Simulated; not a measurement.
# Simulated STM of Ni(100)-c(2x2)-N, hollow site

Aim: Tersoff-Hamann images and vacuum spectra of Ni(100)-c(2x2)-N, hollow site.

Main program and level: unnamed code; plane-wave DFT, PBE, built-in PAW, in the first sound run; inputs show where later runs differ.

Most raw output is cut from this account.

**1. Set-up**

The cell holds 9 atoms: 8 Ni and 1 N. Cell: a = 3.520 Å, b = 3.520 Å, c = 23.206 Å, α = 90.0°, β = 90.0°, γ = 90.0°. Vacuum lies along c.

As a file:

```cif
data_structure
_symmetry_space_group_name_H-M 'P 1'
_symmetry_Int_Tables_number 1
_cell_length_a 3.5200
_cell_length_b 3.5200
_cell_length_c 23.2057
_cell_angle_alpha 90.000
_cell_angle_beta 90.000
_cell_angle_gamma 90.000
_cell_volume 287.53
loop_
_atom_site_label
_atom_site_type_symbol
_atom_site_fract_x
_atom_site_fract_y
_atom_site_fract_z
_atom_site_occupancy
Ni1 Ni 0.00000 0.50000 0.36629 1
Ni2 Ni 0.50000 0.00000 0.36629 1
Ni3 Ni 0.00000 0.00000 0.44213 1
Ni4 Ni 0.50000 0.50000 0.44213 1
Ni5 Ni 0.00000 0.50000 0.51798 1
Ni6 Ni 0.50000 0.00000 0.51798 1
Ni7 Ni 0.00000 0.00000 0.59382 1
Ni8 Ni 0.50000 0.50000 0.59382 1
N9 N 0.50000 0.00000 0.63371 1
```

**2. Relaxation**

The structure is relaxed first, because levels and dipoles at a surface follow the positions of the outer atoms.

input.yaml reads:

```yaml
crystal:
  lattice:
    - [3.52, 0.0, 0.0]
    - [0.0, 3.52, 0.0]
    - [0.0, 0.0, 23.2057429449]
  atoms:
    - { symbol: Ni, position: [0.0, 0.5, 0.366288639], spin: 0.7 }
    - { symbol: Ni, position: [0.5, 0.0, 0.366288639], spin: 0.7 }
    - { symbol: Ni, position: [0.0, 0.0, 0.4421319336], spin: 0.7 }
    - { symbol: Ni, position: [0.5, 0.5, 0.4421319336], spin: 0.7 }
    - { symbol: Ni, position: [0.0, 0.5, 0.5179752283], spin: 0.7 }
    - { symbol: Ni, position: [0.5, 0.0, 0.5179752283], spin: 0.7 }
    - { symbol: Ni, position: [0.0, 0.0, 0.593818523], spin: 0.7 }
    - { symbol: Ni, position: [0.5, 0.5, 0.593818523], spin: 0.7 }
    - { symbol: "N", position: [0.5, 0.0, 0.633711361] }
magnetization:
  spin_polarized: true
kpoints:
  mp_grid: { grid: [8, 8, 1] }
hamiltonian:
  xc: pbe
scf:
  occupations: { method: fermi_dirac, width: 0.1 }
  convergence: { dr2_threshold: 1.0e-08 }
efield:
  axis: 3
  dipole_correction: true
  ramp_position: 0.97
  ramp_width: 0.06
relax:
  f_tol: 0.015
  max_steps: 90
  constraints: [{ sites: [0, 1, 2, 3] }]
output:
  write_potential: true
  write_density: true
  volumetric_format: npy
```

Started as:

```bash
$ dft run input.yaml --threads 4 --pin off --max-ram 6144MiB --backend cpu --events-out ev --progress --plain --runs-dir out
```

It took 2.1 min on 4 threads of INTEL XEON PLATINUM 8581C at 2.30GHz (Emerald Rapids), shared host; peak memory 1.2 GiB.

The steps of the relaxation:

| step | energy less that of the first step (eV) | largest force component (eV/Å) |
| --- | --- | --- |
| 1 | 0.0000 | 2.7422 |
| 2 | -0.2708 | 2.1527 |
| 3 | -0.6484 | 0.3792 |
| 4 | -0.6607 | 0.1493 |
| 5 | -0.6633 | 0.0410 |
| 6 | -0.6634 | 0.0178 |
| 7 | -0.6635 | 0.0007 |

Forces are held to the 8 operations that the run works with; a distortion that breaks them can't arise in this run.

The atoms that moved most (Å):

| atom | dx | dy | dz | length |
| --- | --- | --- | --- | --- |
| N9 | 0.000 | 0.000 | -0.355 | 0.355 |
| Ni7 | 0.000 | 0.000 | 0.095 | 0.095 |
| Ni8 | 0.000 | 0.000 | 0.095 | 0.095 |
| Ni5 | 0.000 | 0.000 | -0.039 | 0.039 |
| Ni6 | 0.000 | 0.000 | 0.018 | 0.018 |

Numbers from this step:

* energy at zero smearing: -47099.0839 eV
* total moment: 3.881 μB
* work function, upper face: 5.130 eV
* work function, lower face: 4.875 eV
* dipole along the normal: -0.01741 e·Å
* step between the vacuum levels: 0.2544 eV

Site moment by atom:

| atom | site moment (μB) |
| --- | --- |
| Ni1 | 0.761 |
| Ni2 | 0.746 |
| Ni3 | 0.660 |
| Ni4 | 0.660 |
| Ni5 | 0.677 |
| Ni6 | 0.565 |
| Ni7 | 0.014 |
| Ni8 | 0.014 |
| N9 | 0.016 |

The relaxation took 7 steps and lowered the energy by 0.66 eV; the largest force on the free atoms ends at 7.5e-4 eV/Å.

The work function of the upper face is 5.13 eV.

**3. Band densities for the images**

This step: plane-wave DFT, PBE, built-in PAW; Tersoff-Hamann images.

In the Tersoff-Hamann model the current follows the density of the states between the Fermi level and the bias, at the tip's place. That density is a faint tail, so the mesh is dense, empty bands are added and converged tightly, and narrow windows give the spectrum.

input.yaml reads:

```yaml
crystal:
  lattice:
    - [3.52, 0.0, 0.0]
    - [0.0, 3.52, 0.0]
    - [0.0, 0.0, 23.2057429449]
  atoms:
    - { symbol: Ni, position: [0.0, 0.5, 0.366288639], spin: 0.7 }
    - { symbol: Ni, position: [0.5, 0.0, 0.366288639], spin: 0.7 }
    - { symbol: Ni, position: [0.0, 0.0, 0.4421319336], spin: 0.7 }
    - { symbol: Ni, position: [0.5, 0.5, 0.4421319336], spin: 0.7 }
    - { symbol: Ni, position: [0.0, 0.5, 0.5162981762], spin: 0.7 }
    - { symbol: Ni, position: [0.5, 0.0, 0.5187566907], spin: 0.7 }
    - { symbol: Ni, position: [0.0, 0.0, 0.5979040853], spin: 0.7 }
    - { symbol: Ni, position: [0.5, 0.5, 0.5979040853], spin: 0.7 }
    - { symbol: "N", position: [0.5, 0.0, 0.6184221219] }
magnetization:
  spin_polarized: true
kpoints:
  mp_grid: { grid: [18, 18, 1] }
hamiltonian:
  xc: pbe
scf:
  occupations: { method: fermi_dirac, width: 0.05 }
  convergence: { dr2_threshold: 1.0e-09 }
  n_extra_bands: 20
efield:
  axis: 3
  dipole_correction: true
  ramp_position: 0.97
  ramp_width: 0.06
output:
  band_densities:
    - { e_range: [-0.1, 0] }
    - { e_range: [-0.5, 0] }
    - { e_range: [-1.0, 0] }
    - { e_range: [0, 0.1] }
    - { e_range: [0, 0.5] }
    - { e_range: [0, 1.0] }
    - { e_range: [-2.0, -1.8] }
    - { e_range: [-1.8, -1.6] }
    - { e_range: [-1.6, -1.4] }
    - { e_range: [-1.4, -1.2] }
    - { e_range: [-1.2, -1.0] }
    - { e_range: [-1.0, -0.8] }
    - { e_range: [-0.8, -0.6] }
    - { e_range: [-0.6, -0.4] }
    - { e_range: [-0.4, -0.2] }
    - { e_range: [-0.2, 0.0] }
    - { e_range: [0.0, 0.2] }
    - { e_range: [0.2, 0.4] }
    - { e_range: [0.4, 0.6] }
    - { e_range: [0.6, 0.8] }
    - { e_range: [0.8, 1.0] }
    - { e_range: [1.0, 1.2] }
    - { e_range: [1.2, 1.4] }
    - { e_range: [1.4, 1.6] }
    - { e_range: [1.6, 1.8] }
    - { e_range: [1.8, 2.0] }
  band_residual_tolerance: 0.0001
  dos: { projected: true, e_range: [-5, 4] }
  write_potential: true
  write_density: true
  volumetric_format: npy
```

It took 2 min on 4 threads; peak memory 3.1 GiB.

Numbers from this step:

* energy at zero smearing: -47099.0951 eV
* total moment: 3.993 μB
* work function, upper face: 5.145 eV
* work function, lower face: 4.883 eV
* dipole along the normal: -0.01799 e·Å
* decay constant at -0.1 V: 1.433 Å⁻¹
* decay constant at -0.5 V: 1.476 Å⁻¹
* decay constant at -1 V: 1.471 Å⁻¹
* decay constant at +0.1 V: 1.436 Å⁻¹
* decay constant at +0.5 V: 1.454 Å⁻¹
* decay constant at +1 V: 1.490 Å⁻¹
* step between the vacuum levels: 0.2627 eV

Tip height over the top atom over a1 and a2. Constant current at the density 3.985e-09 e/Å^3, sample bias +0.1 V, tip polarisation 0.4 along the up spin.

Values in Å, 12 rows by 16 columns, each cell a mean:
```
4.96 4.97 5.01 5.05 5.10 5.14 5.17 5.18 5.19 5.18 5.16 5.13 5.08 5.04 4.99 4.97
4.92 4.94 4.98 5.02 5.07 5.11 5.14 5.15 5.16 5.15 5.13 5.10 5.05 5.01 4.96 4.93
4.87 4.88 4.93 4.97 5.02 5.06 5.09 5.11 5.11 5.10 5.08 5.05 5.00 4.96 4.91 4.88
4.79 4.81 4.86 4.90 4.96 5.00 5.03 5.05 5.05 5.05 5.02 4.99 4.94 4.89 4.83 4.80
4.71 4.73 4.79 4.84 4.90 4.94 4.97 4.99 5.00 4.99 4.96 4.93 4.87 4.82 4.76 4.73
4.67 4.69 4.75 4.80 4.86 4.90 4.94 4.96 4.97 4.96 4.93 4.89 4.84 4.78 4.72 4.68
4.69 4.71 4.76 4.81 4.87 4.92 4.95 4.97 4.98 4.97 4.94 4.91 4.85 4.80 4.74 4.70
4.75 4.77 4.82 4.87 4.93 4.97 5.00 5.02 5.02 5.02 4.99 4.96 4.90 4.86 4.80 4.76
4.83 4.85 4.89 4.94 4.99 5.03 5.06 5.08 5.08 5.08 5.05 5.02 4.97 4.93 4.87 4.84
4.90 4.91 4.96 5.00 5.05 5.09 5.12 5.13 5.14 5.13 5.11 5.08 5.03 4.99 4.94 4.91
4.94 4.96 5.00 5.04 5.09 5.12 5.16 5.17 5.17 5.17 5.14 5.12 5.07 5.03 4.98 4.95
4.96 4.98 5.02 5.06 5.11 5.14 5.17 5.19 5.19 5.18 5.16 5.13 5.09 5.05 5.00 4.97
```
Columns: a1 from 0 to 0.958; rows upwards: a2 from 0 to 0.958.

Tip height over the top atom over a1 and a2. Constant current at the density 7.580e-06 e/Å^3, sample bias +0.5 V, tip polarisation 0.4 along the up spin.

Values in Å, 12 rows by 16 columns, each cell a mean:
```
2.97 2.98 3.01 3.05 3.09 3.12 3.16 3.17 3.18 3.17 3.15 3.12 3.07 3.04 3.00 2.98
2.94 2.95 2.98 3.01 3.06 3.10 3.13 3.14 3.15 3.14 3.12 3.09 3.04 3.01 2.97 2.95
2.88 2.89 2.93 2.96 3.01 3.05 3.08 3.10 3.10 3.09 3.07 3.04 2.99 2.95 2.91 2.89
2.81 2.83 2.86 2.90 2.95 2.99 3.03 3.04 3.05 3.04 3.01 2.98 2.93 2.89 2.85 2.82
2.75 2.77 2.81 2.85 2.90 2.94 2.98 3.00 3.00 2.99 2.97 2.93 2.88 2.84 2.79 2.76
2.72 2.73 2.78 2.82 2.88 2.92 2.96 2.98 2.98 2.97 2.94 2.91 2.86 2.81 2.76 2.73
2.73 2.74 2.79 2.83 2.89 2.93 2.97 2.98 2.99 2.98 2.95 2.92 2.86 2.82 2.77 2.74
2.78 2.79 2.83 2.87 2.93 2.96 3.00 3.02 3.02 3.02 2.99 2.96 2.91 2.86 2.81 2.79
2.85 2.86 2.90 2.93 2.98 3.02 3.05 3.07 3.08 3.07 3.04 3.01 2.96 2.92 2.88 2.86
2.91 2.93 2.96 2.99 3.04 3.07 3.11 3.12 3.13 3.12 3.09 3.06 3.02 2.98 2.94 2.92
2.96 2.97 3.00 3.03 3.08 3.11 3.15 3.16 3.17 3.16 3.13 3.10 3.06 3.03 2.99 2.97
2.98 2.99 3.02 3.05 3.10 3.13 3.16 3.18 3.18 3.18 3.15 3.12 3.08 3.04 3.01 2.99
```
Columns: a1 from 0 to 0.958; rows upwards: a2 from 0 to 0.958.

Tip height over the top atom over a1 and a2. Constant current at the density 1.708e-05 e/Å^3, sample bias +1 V.

Ten even steps from '_' (2.76 Å) to '@' (3.15 Å):
```
********######%%%%@@@@@@@@@@@@@@%%%%######******
++++******####%%%%@@@@@@@@@@@@@@%%%%####******++
++++++******####%%%%@@@@@@@@@@%%%%####******++++
++++++++++****##%%%%%%%%@@%%%%%%%%##****++++++++
========++++**######%%%%%%%%%%######**++++======
------====++++****######%%######****++++====----
::::----====++++****##########****++++====----::
..::::::--====++++****######****++++====--::::::
......::::--====++**************++====--::::....
____....::----==++++**********++++==----::....__
______..::::--==++++++******++++++==--::::..____
______....::--==++++++******++++++==--::....____
______..::::--==++++++******++++++==--::::..____
____....::----==++++**********++++==----::....__
......::::--====++**************++====--::::....
..::::::--====++++****######****++++====--::::::
::::----====++++****##########****++++====----::
------====++++****######%%######****++++====----
========++++**######%%%%%%%%%%######**++++======
++++++++++****##%%%%%%%%@@%%%%%%%%##****++++++++
++++++******####%%%%@@@@@@@@@@%%%%####******++++
++++******####%%%%@@@@@@@@@@@@@@%%%%####******++
********######%%%%@@@@@@@@@@@@@@%%%%######******
********####%%%%@@@@@@@@@@@@@@@@@@%%%%####******
```
Columns: a1 from 0 to 0.958; rows upwards: a2 from 0 to 0.958.

Tip height over the top atom over a1 and a2. Constant current at the density 1.210e-06 e/Å^3, sample bias -0.1 V, tip polarisation 0.4 along the up spin.

Ten even steps from '_' (2.79 Å) to '@' (3.25 Å):
```
..::::--==++**##%%@@@@@@@@@@@@@@%%##**++==--::::
....::--==++**##%%%%@@@@@@@@@@%%%%##**++==--::..
....::--==++**####%%%%@@@@@@%%%%####**++==--::..
....::::--==++**####%%%%%%%%%%####**++==--::::..
......::--====++**##############**++====--::....
____....::--====++**************++====--::....__
______..::::--====++++++++++++++====--::::..____
______....::::----==============----::::....____
________......::::--------------::::......______
____________....::::::::::::::::::....__________
______________........::::::........____________
______________......................____________
______________........::::::........____________
____________....::::::::::::::::::....__________
________......::::--------------::::......______
______....::::----==============----::::....____
______..::::--====++++++++++++++====--::::..____
____....::--====++**************++====--::....__
......::--====++**##############**++====--::....
....::::--==++**####%%%%%%%%%%####**++==--::::..
....::--==++**####%%%%@@@@@@%%%%####**++==--::..
....::--==++**##%%%%@@@@@@@@@@%%%%##**++==--::..
..::::--==++**##%%@@@@@@@@@@@@@@%%##**++==--::::
..::::--==++**##%%@@@@@@@@@@@@@@%%##**++==--::::
```
Columns: a1 from 0 to 0.958; rows upwards: a2 from 0 to 0.958.

Density over a1 and a2. Constant height 5 Å over the top atom, sample bias +1 V.

Ten even steps from '_' (3.48 × 1e-8 e/Å³) to '@' (5.28 × 1e-8 e/Å³):
```
++++******####%%%%@@@@@@@@@@@@@@%%%%####******++
++++++****####%%%%@@@@@@@@@@@@@@%%%%####****++++
++++++++****####%%%%@@@@@@@@@@%%%%####****++++++
======++++****####%%%%%%%%%%%%%%####****++++====
----======++****####%%%%%%%%%%####****++======--
::------====++****##############****++====------
::::::::--====++****##########****++====--::::::
......::::--====++**************++====--::::....
____....::::--==++++**********++++==--::::....__
______....::--====++++******++++====--::....____
________..::----==++++++**++++++==----::..______
________..::::--==++++++**++++++==--::::..______
________..::----==++++++**++++++==----::..______
______....::--====++++******++++====--::....____
____....::::--==++++**********++++==--::::....__
......::::--====++**************++====--::::....
::::::::--====++****##########****++====--::::::
::------====++****##############****++====------
----======++****####%%%%%%%%%%####****++======--
======++++****####%%%%%%%%%%%%%%####****++++====
++++++++****####%%%%@@@@@@@@@@%%%%####****++++++
++++++****####%%%%@@@@@@@@@@@@@@%%%%####****++++
++++******####%%%%@@@@@@@@@@@@@@%%%%####******++
**********####%%%%@@@@@@@@@@@@@@%%%%####********
```
Columns: a1 from 0 to 0.958; rows upwards: a2 from 0 to 0.958.

Local density of states 4 A over the top atom against energy, zero at the Fermi level; values in e/(Å³ eV):

| energy (eV) | mean over the cell | over N (atom 9) | over Ni (atom 7) |
| --- | --- | --- | --- |
| -1.90 | 9.0e-7 | 7.6e-7 | 9.0e-7 |
| -1.70 | 2.1e-6 | 2.1e-6 | 2.1e-6 |
| -1.50 | 2.1e-6 | 2.6e-6 | 2.1e-6 |
| -1.30 | 1.5e-6 | 1.7e-6 | 1.5e-6 |
| -1.10 | 1.1e-6 | 9.5e-7 | 1.2e-6 |
| -0.90 | 1.3e-6 | 1.4e-6 | 1.4e-6 |
| -0.70 | 7.8e-7 | 8.3e-7 | 8.2e-7 |
| -0.50 | 1.3e-6 | 1.6e-6 | 1.3e-6 |
| -0.30 | 1.3e-6 | 2.8e-6 | 1.0e-6 |
| -0.10 | 9.8e-7 | 2.2e-6 | 7.2e-7 |
| -0.05 | 7.6e-7 | 1.3e-6 | 6.3e-7 |
| 0.05 | 9.7e-7 | 2.0e-6 | 7.8e-7 |
| 0.10 | 9.3e-7 | 1.8e-6 | 7.9e-7 |
| 0.30 | 9.5e-7 | 1.3e-6 | 9.5e-7 |
| 0.50 | 6.2e-7 | 7.7e-7 | 7.1e-7 |
| 0.70 | 1.0e-6 | 8.0e-7 | 1.2e-6 |
| 0.90 | 6.8e-7 | 9.1e-7 | 6.5e-7 |
| 1.10 | 8.1e-7 | 8.1e-7 | 8.6e-7 |
| 1.30 | 7.3e-7 | 7.4e-7 | 7.7e-7 |
| 1.50 | 7.1e-7 | 8.0e-7 | 7.3e-7 |
| 1.70 | 1.4e-6 | 1.0e-6 | 1.4e-6 |
| 1.90 | 6.3e-7 | 9.1e-7 | 6.3e-7 |

Table of spin polarisation of the vacuum states at 4 A by energy, zero at the Fermi level:

| energy (eV) | mean over the cell | over N (atom 9) | over Ni (atom 7) |
| --- | --- | --- | --- |
| -1.90 | 0.108 | 0.232 | 0.0979 |
| -1.70 | 0.482 | 0.454 | 0.490 |
| -1.50 | -0.251 | -0.286 | -0.239 |
| -1.30 | 0.0258 | 0.218 | -0.00771 |
| -1.10 | 0.0809 | -0.0988 | 0.0900 |
| -0.90 | -0.308 | -0.426 | -0.247 |
| -0.70 | -0.0821 | 0.170 | -0.0859 |
| -0.50 | -0.0516 | 0.0812 | -0.0895 |
| -0.30 | 0.205 | 0.267 | 0.134 |
| -0.10 | -0.144 | -0.106 | -0.189 |
| -0.05 | -0.343 | -0.365 | -0.352 |
| 0.05 | -0.753 | -0.712 | -0.761 |
| 0.10 | -0.704 | -0.640 | -0.722 |
| 0.30 | 0.0212 | 0.123 | 0.0151 |
| 0.50 | -0.0797 | 0.198 | -0.272 |
| 0.70 | 0.0815 | -0.217 | 0.112 |
| 0.90 | -0.115 | -0.391 | 8.8e-4 |
| 1.10 | -0.488 | -0.393 | -0.400 |
| 1.30 | 0.415 | 0.319 | 0.393 |
| 1.50 | -0.332 | -0.325 | -0.303 |
| 1.70 | 0.408 | 0.184 | 0.442 |
| 1.90 | -0.407 | -0.175 | -0.516 |

States from 0 to 0.5 eV. Planar mean of the window's density against height over the top atom:

| height over the top atom (Å) | planar mean of the window's density (e/Å³) |
| --- | --- |
| 1.50 | 7.0e-4 |
| 1.75 | 3.3e-4 |
| 2.00 | 1.6e-4 |
| 2.25 | 7.7e-5 |
| 2.50 | 3.7e-5 |
| 2.75 | 1.7e-5 |
| 3.00 | 8.3e-6 |
| 3.25 | 4.0e-6 |
| 3.50 | 1.9e-6 |
| 3.75 | 9.1e-7 |
| 4.00 | 4.4e-7 |
| 4.25 | 2.1e-7 |
| 4.50 | 1.0e-7 |
| 4.75 | 5.1e-8 |
| 5.00 | 2.5e-8 |
| 5.25 | 1.2e-8 |
| 5.50 | 6.2e-9 |
| 5.75 | 3.1e-9 |
| 6.00 | 1.6e-9 |
| 6.25 | 8.0e-10 |
| 6.50 | 4.1e-10 |
| 6.75 | 2.1e-10 |
| 7.00 | 1.1e-10 |

[end of part 1 of 2]

[Logs are printed without paths, hosts, clocks, repeated set-up lines and the standing remarks that a program may print on its own settings, such as how far it seeks lower states.]

[Hosts, paths, dates, database ids (printed as entryN), source tags and the programs' standing remarks are cut or masked in the printed files.]
